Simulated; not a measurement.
```json
{"subject": "The stack of 1T-SiS2 under 2H-WSe2, shifted by a third of the diagonal between two gates", "lattice_ang": [[3.2772, 0.0, -0.0], [-1.6386, 2.8382, 0.0], [0.0, 0.0, 47.6414]], "atoms": [["S", 0.6667, 0.3333, 0.4051], ["Si", 1.0, 1.0, 0.4329], ["S", 0.3333, 0.6667, 0.4606], ["Se", 0.6667, 0.3333, 0.5241], ["W", 0.3333, 0.6667, 0.5595], ["Se", 0.6667, 0.3333, 0.5949]], "method": "plane-wave DFT, PBE-D3(BJ), built-in PAW (and 1 further level or step)", "program": "unnamed code", "settings_of_one_run": "cutoff 420 eV, 24×24×1 k-mesh, smearing width 0.02585 eV, 2 layers, stack of 1T-SiS2 under 2H-WSe2, shifted by a third of the diagonal, gates two, opposite, displacement field 0, PAW set soft 2, distance from the layer to a gate 4 Å", "cost": "9 runs, 4.2 min in all on 4 threads of AMD EPYC 9R14 (Zen 4), shared host (the runs of this entry)", "notes": "The program’s warnings: xc potential rough in thin density. Spin-orbit coupling is left out, which matters for the bands of elements this heavy.", "results": {"gap_with_uncharged_gates": "0.196 eV", "electrostatic_distance_between_the_gates": "6.72 Å", "geometric_distance_between_the_gates": "17.0 Å", "gap_at_5p43_v_nm": "none"}}
```

[Logs are printed without paths, hosts, clocks, repeated set-up lines and the standing remarks that a program may print on its own settings, such as how far it seeks lower states.]

[Hosts, paths, dates, database ids (printed as entryN), source tags and the programs' standing remarks are cut or masked in the printed files.]

[Maps of the electrostatic potential energy from the program leave out the sawtooth potential of an applied field or a dipole correction, so their vacuum need not be flat; planar profiles and work functions include it.]
